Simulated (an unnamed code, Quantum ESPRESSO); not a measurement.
# Work function of W(100), 5 layers, one monolayer of Si on top sites, part 3 of 7

Aim: the work function of each face of W(100), 5 layers, one monolayer of Si on top sites, and how it moves with functional, pseudopotentials and boundary condition.

Quantum ESPRESSO 7.5; plane-wave DFT, PBE, GBRV ultrasoft pseudopotentials; geometry and cross-check by the unnamed code with PAW datasets.

So far. Step 4 (Electrostatic potential): The vacuum is flat to 0.7 meV/Å, so its level is well defined. Inside the slab the curve depends on the local part of the pseudopotentials; only the vacuum level has a meaning of its own. Step 5 (Macroscopic average): Where the running mean is not flat inside, average.x's window, rounded to the grid, doesn't match the spacings there.

## 6. Valence density

The density shows how far the electrons spill into the vacuum.

Contents of rho.in:

```
&inputpp
  prefix = 'scf'
  outdir = './out'
  filplot = 'rho.dat'
  plot_num = 0
/
```

On the command line:

```console
$ OMP_NUM_THREADS=1 mpirun -n 4 pp.x -in rho.in > rho.out
```

The log of the run:

```text
[banner, memory and clock lines left out]
Program POST-PROC v.7.5 starts

          URL

     ./out/scf.save/

     IMPORTANT: XC functional enforced from input :
     Exchange-correlation= PBE
                           (   1   4   3   4   0   0   0)
     Any further DFT definition will be discarded
     Please, verify this is what you really want

     negative rho (up, down):  3.302E-01 0.000E+00

     Adding external electric field

     Computed dipole along edir(3) :
        Dipole               -0.1059 Ry au,         -0.2691 Debye
        Dipole field         -0.0008 Ry au,

        Potential amp.        0.0716 Ry
        Total length         45.9340 bohr

     Calling punch_plot, plot_num =   0
     Writing data to file  rho.dat
     Message from routine chdens:
     namelist plot not found or invalid, exiting
```

Read from the output:

```
electrons by integration : 74.00 e
```

The valence density, planar mean oscillates, so the rows of the table below give means over windows of 0.5 Å about each position, cut where the curve ends. Its maxima inside the range that stand out by 2 % of the span (Å: e/Å³): 8.56: 1.06, 9.61: 1.08, 10.08: 1.07, 11.25: 1.07, 11.72: 1.07, 12.89: 1.07, 13.36: 1.09, 14.42: 1.06, 17.00: 0.193. Its minima: 9.14: 0.582, 9.85: 1.02, 10.67: 0.561, 11.49: 1.02, 12.31: 0.517, 13.13: 1.03, 13.83: 0.637, 15.94: 0.172.

Mean over planes. Valence density, planar mean against z; means over each step:

```csv
z (Å),"valence density, planar mean (e/Å³)"
4.0,9.4e-5
4.5,2.8e-4
5.0,8.4e-4
5.5,0.00251
6.0,0.00763
6.5,0.0227
7.0,0.0695
7.5,0.300
8.0,0.911
8.5,1.01
9.0,0.674
9.5,0.942
10.0,1.04
10.5,0.721
11.0,0.866
11.5,1.04
12.0,0.768
12.5,0.717
13.0,1.04
13.5,0.939
14.0,0.775
14.5,1.03
15.0,0.812
15.5,0.259
16.0,0.177
16.5,0.185
17.0,0.184
17.5,0.163
18.0,0.104
18.5,0.0376
19.0,0.0107
19.5,0.00289
20.0,7.7e-4
20.5,2.0e-4
21.0,5.3e-5
```

Valence density in the ca plane at fractional y = 0.000, with atoms of W and Si within 0.2 Å of it. It is the smooth field of the valence electrons, not physical close to the nuclei.

Ten even steps from '0' (-0.6 e/Å³) to '9' (4.9 e/Å³), each cell a mean:
```
79882111397951112597931111111111111111111111
35531111235521111245321111111111111111111111
11111111111111111111111111111111111111111111
11111111111111111111111111111111111111111111
11111111111111111111111111111111111111111111
23321111123211111223211111111111111111111111
59952111279841111489621111111111111111111111
84193111390662112770942212211111111111111111
```
Columns run along c (16.0 Å, from fractional 0.31 to 0.94 of the cell), rows up along a (3.2 Å). Atoms in or near the plane, at fractional coordinates: W at (0.33, 0.00), W at (0.45, 0.00), W at (0.58, 0.00), Si at (0.67, 0.00).

The density integrates to 74.000 electrons, as the 74 of the input ask.

## 7. Projected density of states

projwfc.x splits the states by atom and orbital; the spilling says how much the atomic basis misses.

Contents of pdos.in:

```
&projwfc
  prefix = 'scf'
  outdir = './out'
  filpdos = 'pdos'
  Emin = -3.274
  Emax = 8.726
  DeltaE = 0.1
  ngauss = 0
  degauss = 0.01
/
```

On the command line:

```console
$ OMP_NUM_THREADS=1 mpirun -n 4 projwfc.x -in pdos.in > pdos.out
```

The log of the run:

```text
[banner, memory and clock lines left out]
Program PROJWFC v.7.5 starts

          URL

     ./out/scf.save/

     IMPORTANT: XC functional enforced from input :
     Exchange-correlation= PBE
                           (   1   4   3   4   0   0   0)
     Any further DFT definition will be discarded
     Please, verify this is what you really want

     negative rho (up, down):  3.302E-01 0.000E+00

     Adding external electric field

     Computed dipole along edir(3) :
        Dipole               -0.1059 Ry au,         -0.2691 Debye
        Dipole field         -0.0008 Ry au,

        Potential amp.        0.0716 Ry
        Total length         45.9340 bohr

     Gaussian broadening (read from input): ngauss,degauss=   0    0.010000

     Calling projwave ....
     one sub-group per band group will be used

     linear algebra parallelized on   4 procs

  Problem Sizes
  natomwfc =           69
  nx       =           35
  nbnd     =           44
  nkstot   =           34
  npwx     =         1880
  nkb      =          148

     Atomic states used for projection
     (read from pseudopotential files):

     state #   1: atom   1 (W  ), wfc  1 (l=0 m= 1)
     state #   2: atom   1 (W  ), wfc  2 (l=1 m= 1)
     state #   3: atom   1 (W  ), wfc  2 (l=1 m= 2)
     state #   4: atom   1 (W  ), wfc  2 (l=1 m= 3)
     state #   5: atom   1 (W  ), wfc  3 (l=2 m= 1)
     state #   6: atom   1 (W  ), wfc  3 (l=2 m= 2)
     state #   7: atom   1 (W  ), wfc  3 (l=2 m= 3)
     state #   8: atom   1 (W  ), wfc  3 (l=2 m= 4)
     state #   9: atom   1 (W  ), wfc  3 (l=2 m= 5)
     state #  10: atom   1 (W  ), wfc  4 (l=0 m= 1)
     state #  11: atom   1 (W  ), wfc  5 (l=1 m= 1)
     state #  12: atom   1 (W  ), wfc  5 (l=1 m= 2)
     state #  13: atom   1 (W  ), wfc  5 (l=1 m= 3)
     state #  14: atom   2 (W  ), wfc  1 (l=0 m= 1)
     state #  15: atom   2 (W  ), wfc  2 (l=1 m= 1)
     state #  16: atom   2 (W  ), wfc  2 (l=1 m= 2)
     state #  17: atom   2 (W  ), wfc  2 (l=1 m= 3)
     state #  18: atom   2 (W  ), wfc  3 (l=2 m= 1)
     state #  19: atom   2 (W  ), wfc  3 (l=2 m= 2)
     state #  20: atom   2 (W  ), wfc  3 (l=2 m= 3)
     state #  21: atom   2 (W  ), wfc  3 (l=2 m= 4)
     state #  22: atom   2 (W  ), wfc  3 (l=2 m= 5)
     state #  23: atom   2 (W  ), wfc  4 (l=0 m= 1)
     state #  24: atom   2 (W  ), wfc  5 (l=1 m= 1)
     state #  25: atom   2 (W  ), wfc  5 (l=1 m= 2)
     state #  26: atom   2 (W  ), wfc  5 (l=1 m= 3)
     state #  27: atom   3 (W  ), wfc  1 (l=0 m= 1)
     state #  28: atom   3 (W  ), wfc  2 (l=1 m= 1)
     state #  29: atom   3 (W  ), wfc  2 (l=1 m= 2)
     state #  30: atom   3 (W  ), wfc  2 (l=1 m= 3)
     state #  31: atom   3 (W  ), wfc  3 (l=2 m= 1)
     state #  32: atom   3 (W  ), wfc  3 (l=2 m= 2)
     state #  33: atom   3 (W  ), wfc  3 (l=2 m= 3)
     state #  34: atom   3 (W  ), wfc  3 (l=2 m= 4)
     state #  35: atom   3 (W  ), wfc  3 (l=2 m= 5)
     state #  36: atom   3 (W  ), wfc  4 (l=0 m= 1)
     state #  37: atom   3 (W  ), wfc  5 (l=1 m= 1)
     state #  38: atom   3 (W  ), wfc  5 (l=1 m= 2)
     state #  39: atom   3 (W  ), wfc  5 (l=1 m= 3)
     state #  40: atom   4 (W  ), wfc  1 (l=0 m= 1)
     state #  41: atom   4 (W  ), wfc  2 (l=1 m= 1)
     state #  42: atom   4 (W  ), wfc  2 (l=1 m= 2)
     state #  43: atom   4 (W  ), wfc  2 (l=1 m= 3)
     state #  44: atom   4 (W  ), wfc  3 (l=2 m= 1)
     state #  45: atom   4 (W  ), wfc  3 (l=2 m= 2)
     state #  46: atom   4 (W  ), wfc  3 (l=2 m= 3)
     state #  47: atom   4 (W  ), wfc  3 (l=2 m= 4)
     state #  48: atom   4 (W  ), wfc  3 (l=2 m= 5)
     state #  49: atom   4 (W  ), wfc  4 (l=0 m= 1)
     state #  50: atom   4 (W  ), wfc  5 (l=1 m= 1)
     state #  51: atom   4 (W  ), wfc  5 (l=1 m= 2)
     state #  52: atom   4 (W  ), wfc  5 (l=1 m= 3)
     state #  53: atom   5 (W  ), wfc  1 (l=0 m= 1)
     state #  54: atom   5 (W  ), wfc  2 (l=1 m= 1)
     state #  55: atom   5 (W  ), wfc  2 (l=1 m= 2)
     state #  56: atom   5 (W  ), wfc  2 (l=1 m= 3)
     state #  57: atom   5 (W  ), wfc  3 (l=2 m= 1)
     state #  58: atom   5 (W  ), wfc  3 (l=2 m= 2)
     state #  59: atom   5 (W  ), wfc  3 (l=2 m= 3)
     state #  60: atom   5 (W  ), wfc  3 (l=2 m= 4)
     state #  61: atom   5 (W  ), wfc  3 (l=2 m= 5)
     state #  62: atom   5 (W  ), wfc  4 (l=0 m= 1)
     state #  63: atom   5 (W  ), wfc  5 (l=1 m= 1)
     state #  64: atom   5 (W  ), wfc  5 (l=1 m= 2)
     state #  65: atom   5 (W  ), wfc  5 (l=1 m= 3)
     state #  66: atom   6 (Si ), wfc  1 (l=0 m= 1)
     state #  67: atom   6 (Si ), wfc  2 (l=1 m= 1)
     state #  68: atom   6 (Si ), wfc  2 (l=1 m= 2)
     state #  69: atom   6 (Si ), wfc  2 (l=1 m= 3)

[... projections of each state ...]
Lowdin Charges:

     Atom #   1: total charge =  13.9172, s =  2.4293,
     Atom #   1: total charge =  13.9172, p =  6.8288, pz=  2.2012, px=  2.3138, py=  2.3138,
     Atom #   1: total charge =  13.9172, d =  4.6591, dz2=  0.7741, dxz=  1.0093, dyz=  1.0093, dx2-y2=  0.8936, dxy=  0.9728,
     Atom #   2: total charge =  14.0713, s =  2.3208,
     Atom #   2: total charge =  14.0713, p =  7.0783, pz=  2.3882, px=  2.3450, py=  2.3450,
     Atom #   2: total charge =  14.0713, d =  4.6721, dz2=  0.7411, dxz=  1.0885, dyz=  1.0885, dx2-y2=  0.7117, dxy=  1.0423,
     Atom #   3: total charge =  13.9572, s =  2.3061,
     Atom #   3: total charge =  13.9572, p =  7.0161, pz=  2.3367, px=  2.3397, py=  2.3397,
     Atom #   3: total charge =  13.9572, d =  4.6350, dz2=  0.7658, dxz=  1.0323, dyz=  1.0323, dx2-y2=  0.8004, dxy=  1.0043,
     Atom #   4: total charge =  14.0729, s =  2.3214,
     Atom #   4: total charge =  14.0729, p =  7.0553, pz=  2.3620, px=  2.3467, py=  2.3467,
     Atom #   4: total charge =  14.0729, d =  4.6962, dz2=  0.7520, dxz=  1.0715, dyz=  1.0715, dx2-y2=  0.7243, dxy=  1.0768,
     Atom #   5: total charge =  14.1992, s =  2.3970,
     Atom #   5: total charge =  14.1992, p =  7.0765, pz=  2.3983, px=  2.3391, py=  2.3391,
     Atom #   5: total charge =  14.1992, d =  4.7256, dz2=  1.0207, dxz=  0.9562, dyz=  0.9562, dx2-y2=  0.8208, dxy=  0.9717,
     Atom #   6: total charge =   3.6965, s =  1.4609,
     Atom #   6: total charge =   3.6965, p =  2.2356, pz=  0.8626, px=  0.6865, py=  0.6865,
     Atom #   6: total charge =   3.6965, d =  0.0000, dz2=  0.0000, dxz=  0.0000, dyz=  0.0000, dx2-y2=  0.0000, dxy=  0.0000,
     Spilling Parameter:   0.0012
```

This step gave:

```
spilling of the projection : 0.0012
```

Projected DOS an atom over height of the atomic layer and energy from the Fermi level. Columns are the atomic layers from the bottom up.

Ten even steps from '_' (0.04 states/eV) to '@' (2.19 states/eV), each cell a mean:
```
##--==::==::
##::::..--..
##..::..==::
@@::::::**==
%%--::--##++
==--::--++--
==========--
++++**++**::
++++++==**..
**%%####++__
::==--==--..
::--==**==..
==##====--__
::----::..__
..==++--..__
__::--::____
__::::......
__........::
__________..
________..::
__________..
__________..
```
Columns: height of the atomic layer (Å) from 8.3 to 17.0 (not evenly spaced); rows upwards: energy from the Fermi level (eV) from -8.00 to 1.30.

The atomic orbitals miss 0.1 % of the occupied states; for empty states the projections can miss much more.

## 8. SCF with pw.x: open boundaries by the effective screening medium

Open boundaries by another road: assume_isolated = 'esm' with bc1, the slab centred on z = 0.

Contents of esm.in:

```
&control
  prefix = 'esm'
  outdir = './out'
  pseudo_dir = './pseudo'
  calculation = 'scf'
  tprnfor = .true.
/
&system
  ibrav = 0
  nat = 6
  ntyp = 2
  ecutwfc = 40
  ecutrho = 200
  occupations = 'smearing'
  smearing = 'mv'
  degauss = 0.02
  assume_isolated = 'esm'
  esm_bc = 'bc1'
/
&electrons
  conv_thr = 1e-07
  mixing_beta = 0.4
  electron_maxstep = 120
  mixing_mode = 'local-TF'
/
ATOMIC_SPECIES
  W   183.8400  w_pbe_v1.2.uspp.F.UPF
  Si  28.0850  si_pbe_v1.uspp.F.UPF
CELL_PARAMETERS angstrom
  3.16000000000000 0.00000000000000 0.00000000000000
  0.00000000000000 3.16000000000000 0.00000000000000
  0.00000000000000 0.00000000000000 25.32000000000000
ATOMIC_POSITIONS crystal
  W   0.000000000000 0.000000000000 -0.172733097252
  W   0.500000000000 0.500000000000 -0.110331833452
  W   0.000000000000 0.000000000000 -0.047930569552
  W   0.500000000000 0.500000000000 0.016679539098
  W   -0.000000000000 -0.000000000000 0.076410084878
  Si  -0.000000000000 -0.000000000000 0.172733097252
K_POINTS automatic
  8 8 1 0 0 0
```

On the command line:

```console
$ OMP_NUM_THREADS=1 mpirun -n 4 pw.x -nk 4 -in esm.in > esm.out
```

The log of the run:

```text
[banner, memory and clock lines left out]
Program PWSCF v.7.5 starts
[citation notice left out]

[...]
Message from routine setup:
[...]
bravais-lattice index     =            0
     lattice parameter (alat)  =       5.9715  a.u.
     unit-cell volume          =    1706.2178 (a.u.)^3
     number of atoms/cell      =            6
     number of atomic types    =            2
     number of electrons       =        74.00
     number of Kohn-Sham states=           44
     kinetic-energy cutoff     =      40.0000  Ry
     charge density cutoff     =     200.0000  Ry
     scf convergence threshold =      1.0E-07
     mixing beta               =       0.4000
     number of iterations used =            8  local-TF  mixing
     Exchange-correlation= SLA  PW   PBE  PBE
                           (   1   4   3   4   0   0   0)

     Effective Screening Medium Method
     Boundary Conditions: Vacuum-Slab-Vacuum
     total charge in unit cell        =   0.0000
     grid points for fit at edges     =        4

[...]
PseudoPot. # 1 for W  read from file:
     ./pseudo/w_pbe_v1.2.uspp.F.UPF
     Pseudo is Ultrasoft + core correction, Zval = 14.0
     Generated by new atomic code, or converted to UPF format
     Using radial grid of  923 points,  8 beta functions with:
                l(1) =   0
                l(2) =   0
                l(3) =   0
                l(4) =   1
                l(5) =   1
                l(6) =   2
                l(7) =   2
                l(8) =   3
     Q(r) pseudized with  6 coefficients,  rinner =    1.350   1.350   1.350
                                                       1.350   1.350   1.350
                                                       1.350

     PseudoPot. # 2 for Si read from file:
     ./pseudo/si_pbe_v1.uspp.F.UPF
     Pseudo is Ultrasoft + core correction, Zval =  4.0
     Generated by new atomic code, or converted to UPF format
     Using radial grid of  899 points,  6 beta functions with:
                l(1) =   0
                l(2) =   0
                l(3) =   1
                l(4) =   1
                l(5) =   2
                l(6) =   2
     Q(r) pseudized with  8 coefficients,  rinner =    0.900   0.900   0.900
                                                       0.900   0.900

     atomic species   valence    mass     pseudopotential
     W                14.00   183.84000     W ( 1.00)
     Si                4.00    28.08500     Si( 1.00)

      8 Sym. Ops. (no inversion) found

[...]
number of k points=    15  Marzari-Vanderbilt smearing, width (Ry)=  0.0200
[...]
Dense  grid:    81503 G-vectors     FFT dimensions: (  27,  27, 216)

     Smooth grid:    57953 G-vectors     FFT dimensions: (  25,  25, 200)

     Initial potential from superposition of free atoms

     starting charge      73.4976, renormalised to      74.0000

     negative rho (up, down):  3.179E-01 0.000E+00
     Starting wfcs are   69 randomized atomic wfcs

     Self-consistent Calculation

     iteration #  1     ecut=    40.00 Ry     beta= 0.40
     Davidson diagonalization with overlap
     ethr =  1.00E-02,  avg # of iterations =  1.3

     negative rho (up, down):  3.207E-01 0.000E+00

     total energy              =    -804.78401748 Ry
     estimated scf accuracy    <       8.22077282 Ry

     iteration #  2     ecut=    40.00 Ry     beta= 0.40
[...]
negative rho (up, down):  3.252E-01 0.000E+00

[...]
total energy              =    -804.74650317 Ry
     estimated scf accuracy    <       2.28732262 Ry

     iteration #  3     ecut=    40.00 Ry     beta= 0.40
[...]
negative rho (up, down):  3.284E-01 0.000E+00

[...]
total energy              =    -804.69664180 Ry
     estimated scf accuracy    <       0.65706597 Ry

     iteration #  4     ecut=    40.00 Ry     beta= 0.40
[...]
negative rho (up, down):  3.278E-01 0.000E+00

[...]
total energy              =    -804.85024710 Ry
     estimated scf accuracy    <       0.36981045 Ry

     iteration #  5     ecut=    40.00 Ry     beta= 0.40
[...]
negative rho (up, down):  3.259E-01 0.000E+00

[...]
total energy              =    -804.85062283 Ry
     estimated scf accuracy    <       0.41081999 Ry

     iteration #  6     ecut=    40.00 Ry     beta= 0.40
[...]
negative rho (up, down):  3.250E-01 0.000E+00

[...]
total energy              =    -804.84564546 Ry
     estimated scf accuracy    <       0.20282725 Ry

[...]
iteration # 40     ecut=    40.00 Ry     beta= 0.40
[...]
negative rho (up, down):  3.298E-01 0.000E+00

[...]
total energy              =    -804.87715052 Ry
     estimated scf accuracy    <       0.00000093 Ry

     iteration # 41     ecut=    40.00 Ry     beta= 0.40
[...]
negative rho (up, down):  3.298E-01 0.000E+00

[...]
total energy              =    -804.87712621 Ry
     estimated scf accuracy    <       0.00000114 Ry

     iteration # 42     ecut=    40.00 Ry     beta= 0.40
[...]
negative rho (up, down):  3.298E-01 0.000E+00

[...]
total energy              =    -804.87709276 Ry
     estimated scf accuracy    <       0.00000061 Ry

     iteration # 43     ecut=    40.00 Ry     beta= 0.40
[...]
negative rho (up, down):  3.299E-01 0.000E+00

[...]
End of self-consistent calculation

          k = 0.0000 0.0000 0.0000 (  7233 PWs)   bands (ev):

   -78.7807 -78.7359 -78.5298 -78.3848 -78.2441 -43.2080 -43.1261 -43.1261
   -43.1158 -42.8561 -42.8561 -42.7877 -42.6496 -42.6496 -42.5483 -42.4266
   -42.4266 -42.2346 -42.1442 -42.1442 -13.5865 -12.9069 -11.3665  -9.9142
    -9.8480  -9.3091  -8.7540  -8.6233  -7.0020  -6.3893  -5.7284  -5.7284
    -5.3146  -5.2750  -5.2750  -4.9957  -4.7637  -4.5070  -4.5070  -4.3121
    -3.0444  -2.9453  -2.9453  -2.8100

          k = 0.0000 0.1250 0.0000 (  7268 PWs)   bands (ev):

   -78.7750 -78.7340 -78.5326 -78.3789 -78.2484 -43.2440 -43.2245 -43.0975
   -43.0580 -42.9271 -42.8415 -42.7414 -42.7284 -42.6383 -42.4839 -42.4672
   -42.4465 -42.2137 -42.1665 -42.1587 -13.2733 -12.6736 -11.1404  -9.7502
    -9.5757  -9.1863  -8.7445  -8.3025  -7.0105  -6.3727  -6.0661  -6.0357
    -5.9386  -5.3625  -5.0731  -5.0102  -4.9304  -4.6121  -3.8276  -3.7456
    -3.6083  -3.4722  -2.7972  -2.0885

[...]
the Fermi energy is    -4.7173 ev

!    total energy              =    -804.87708324 Ry
     estimated scf accuracy    <       0.00000005 Ry
     smearing contrib. (-TS)   =       0.00308462 Ry
     internal energy E=F+TS    =    -804.88016785 Ry

     The total energy is F=E-TS. E is the sum of the following terms:
     one-electron contribution =   10580.66080729 Ry
     hartree contribution      =   -5317.15971710 Ry
     xc contribution           =    -209.94320796 Ry
     ewald contribution        =   -5858.43805008 Ry

     convergence has been achieved in  43 iterations

     negative rho (up, down):  3.299E-01 0.000E+00

     Forces acting on atoms (cartesian axes, Ry/au):

     atom    1 type  1   force =     0.00000000    0.00000000    0.05235638
     atom    2 type  1   force =     0.00000000    0.00000000   -0.05338872
     atom    3 type  1   force =     0.00000000    0.00000000    0.00236808
     atom    4 type  1   force =     0.00000000    0.00000000    0.00025528
     atom    5 type  1   force =     0.00000000    0.00000000   -0.00042118
     atom    6 type  2   force =     0.00000000    0.00000000   -0.00107274

     Total force =     0.074823     Total SCF correction =     0.000857

[...]
```

This step gave:

- free energy: -10950.9106 eV
- Fermi energy: -4.717 eV
- vacuum line at the lower end of the cell, over the Fermi level: 4.215 eV
- vacuum line at the upper end of the cell, over the Fermi level: 5.220 eV

Electrostatic potential energy of an electron; zero at the Fermi level. The potential energy, planar mean by z:

```csv
z (Å),"potential energy, planar mean (eV)"
-12.5,4.22
-12.0,4.22
-11.5,4.22
-11.0,4.22
-10.5,4.21
-10.0,4.21
-9.5,4.21
-9.0,4.21
-8.5,4.21
-8.0,4.20
-7.5,4.17
-7.0,4.08
-6.5,3.82
-6.0,3.03
-5.5,0.681
-5.0,-5.13
-4.5,-9.78
-4.0,-9.27
-3.5,-8.06
-3.0,-10.2
-2.5,-10.1
-2.0,-8.47
-1.5,-10.1
-1.0,-10.2
-0.5,-7.77
0.0,-8.97
0.5,-10.5
1.0,-8.99
1.5,-9.38
2.0,-9.94
2.5,-5.46
3.0,1.11
3.5,1.33
4.0,-5.85
4.5,-8.89
5.0,-2.21
5.5,2.99
6.0,4.60
6.5,5.06
7.0,5.18
7.5,5.21
8.0,5.22
8.5,5.22
9.0,5.22
9.5,5.22
10.0,5.22
10.5,5.22
11.0,5.22
11.5,5.22
12.0,5.22
12.5,5.22
```

The vacuum levels are read from the outermost 0.7 Å of the cell on either side.

The run needed 43 iterations to bring the estimated error under 1e-07 Ry; the largest force on any atom, held or free, is 1.37 eV/Å.

The upper level is 5.220 eV against 5.221 eV from the periodic run.

(Continued in part 4 of 7.)

[Logs are printed without paths, hosts, clocks, repeated set-up lines and the standing remarks that a program may print on its own settings, such as how far it seeks lower states.]

[Hosts, paths, dates, database ids (printed as entryN), source tags and the programs' standing remarks are cut or masked in the printed files.]

[Maps of the electrostatic potential energy from the unnamed code leave out the sawtooth potential of an applied field or a dipole correction, so their vacuum need not be flat; planar profiles and work functions include it.]
